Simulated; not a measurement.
The system is AgB (built on the sites of a database entry of InAg), space group Pm-3m.

It takes space group Pm-3m (No. 221, cubic). Conventional cell: a = 2.891 Å, b = 2.891 Å, c = 2.891 Å, α = 90.00°, β = 90.00°, γ = 90.00°. Nearest to B lie 8 Ag at 2.50 Å. Ag has 8 B at 2.50 Å nearest. Farther neighbours are not listed.

```cif
data_structure
_symmetry_space_group_name_H-M 'P 1'
_symmetry_Int_Tables_number 1
_cell_length_a 2.8913
_cell_length_b 2.8913
_cell_length_c 2.8913
_cell_angle_alpha 90.000
_cell_angle_beta 90.000
_cell_angle_gamma 90.000
_cell_volume 24.17
loop_
_atom_site_label
_atom_site_type_symbol
_atom_site_fract_x
_atom_site_fract_y
_atom_site_fract_z
_atom_site_occupancy
B1 B 0.50000 0.50000 0.50000 1
Ag2 Ag 0.00000 0.00000 0.00000 1
```

Level of theory: DFT PBEsol, scalar-relativistic, plane waves, PAW. Settings: cutoff 250 eV, 16×16×16 k-mesh, 2×2×2 q-mesh, Methfessel-Paxton occupations, smearing width 0.2 eV. With no gap, or one that is small against the smearing, the frequencies hang on the k mesh and the smearing, most of all near Kohn anomalies. The program warns that a cutoff lies under the one recommended for the potentials. A phonon run warned that its eigensolver left some bands unconverged in a pass. The starting cell was built on a prototype and not taken from a measurement, so the phase need not exist.

Patterns of degenerate modes are one choice out of their space.

Give the vibrational modes at Γ at this level of theory.

2 atoms give 6 modes, of which three are translations at zero and 3 are optical. In the optical mode the centre of mass rests, so B takes the share M(Ag)/(M(B) + M(Ag)) = 91 % of the kinetic energy. The highest mode in this list at Γ lies at 209.8 cm⁻¹.

The modes at Γ (shares of kinetic energy by element, %):

```csv
mode,frequency (cm⁻¹),symmetry,B %,Ag %
1,0.0,acoustic,9,91
2,0.0,acoustic,9,91
3,0.0,acoustic,9,91
4,209.8,T1u,91,9
5,209.8,T1u,91,9
6,209.8,T1u,91,9
```

Displacements in mode 6 (209.8 cm⁻¹), the largest set to 1:
```
B1   0.00  0.05  1.00
Ag2  0.00 -0.01 -0.10
```

Cost of the run (DFPT phonons, PBEsol, AgB, 2 atoms, k-mesh 16×16×16, cutoff 250 eV, q-mesh 2×2×2): 28 s of wall time on 4 threads of Arm Neoverse V1, shared host.

[Logs are printed without paths, hosts, clocks, repeated set-up lines and the standing remarks that a program may print on its own settings, such as how far it seeks lower states.]

[Hosts, paths, dates, database ids (printed as entryN), source tags and the programs' standing remarks are cut or masked in the printed files.]
